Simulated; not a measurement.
Computed results, one entry a study. Some values are withheld and marked by numbers in brackets.

### Vibrations at V_Al-H3 in AlAs (F-43m)

The cell holds 66 atoms: 31 Al, 32 As and 3 H. Cell: a = 11.258 Å, b = 11.258 Å, c = 11.258 Å, α = 90.0°, β = 90.0°, γ = 90.0°. It derives from AlAs (space group F-43m). Nearest the centre at fractional (0.500, 0.500, 0.500): H64 at 1.17 Å, H66 at 1.17 Å, H65 at 1.17 Å, As53 at 2.17 Å, As8 at 2.68 Å, As46 at 2.68 Å, As31 at 2.68 Å, Al51 at 3.88 Å.

- method: plane-wave PAW DFT, LDA; finite-displacement force constants among the atoms nearest to a defect, the others at rest
- program: unnamed code
- settings: cutoff 420 eV, 1×1×1 k-mesh, smearing width 0.01 eV, host energy dense -2643.75 eV/atom, host miss at planned k 0.0669717 eV/atom, planned k 1x1x1 Gamma-centred, sites displaced 7, cell from the host's, relaxed in a run of its own
- cost: 1 run, 12 min in all on 4 threads of Arm Neoverse N1, shared host (the runs of this entry)
- notes: One k-point samples the zone, so gaps and level spacings can miss the band edges. Limits: harmonic modes at zero temperature, the far atoms held, one cell of 66 atoms sampled at the zone centre, and LDA’s own bond lengths, which move frequencies by a few per cent.
- atoms displaced: 7
- highest modes: [1]
- highest mode lies on: 3 H atoms, share 0.99

Fill in the bracketed values.

[1] highest modes (Al31As32H3 (V_Al-H3)): 2113, 2094, 2092, 561 cm⁻¹. The highest mode among the displaced atoms lies at 2113 cm⁻¹, with a share of 0.99 on 3 H atoms.

[Hosts, paths, dates, database ids (printed as entryN), source tags and the programs' standing remarks are cut or masked in the printed files.]
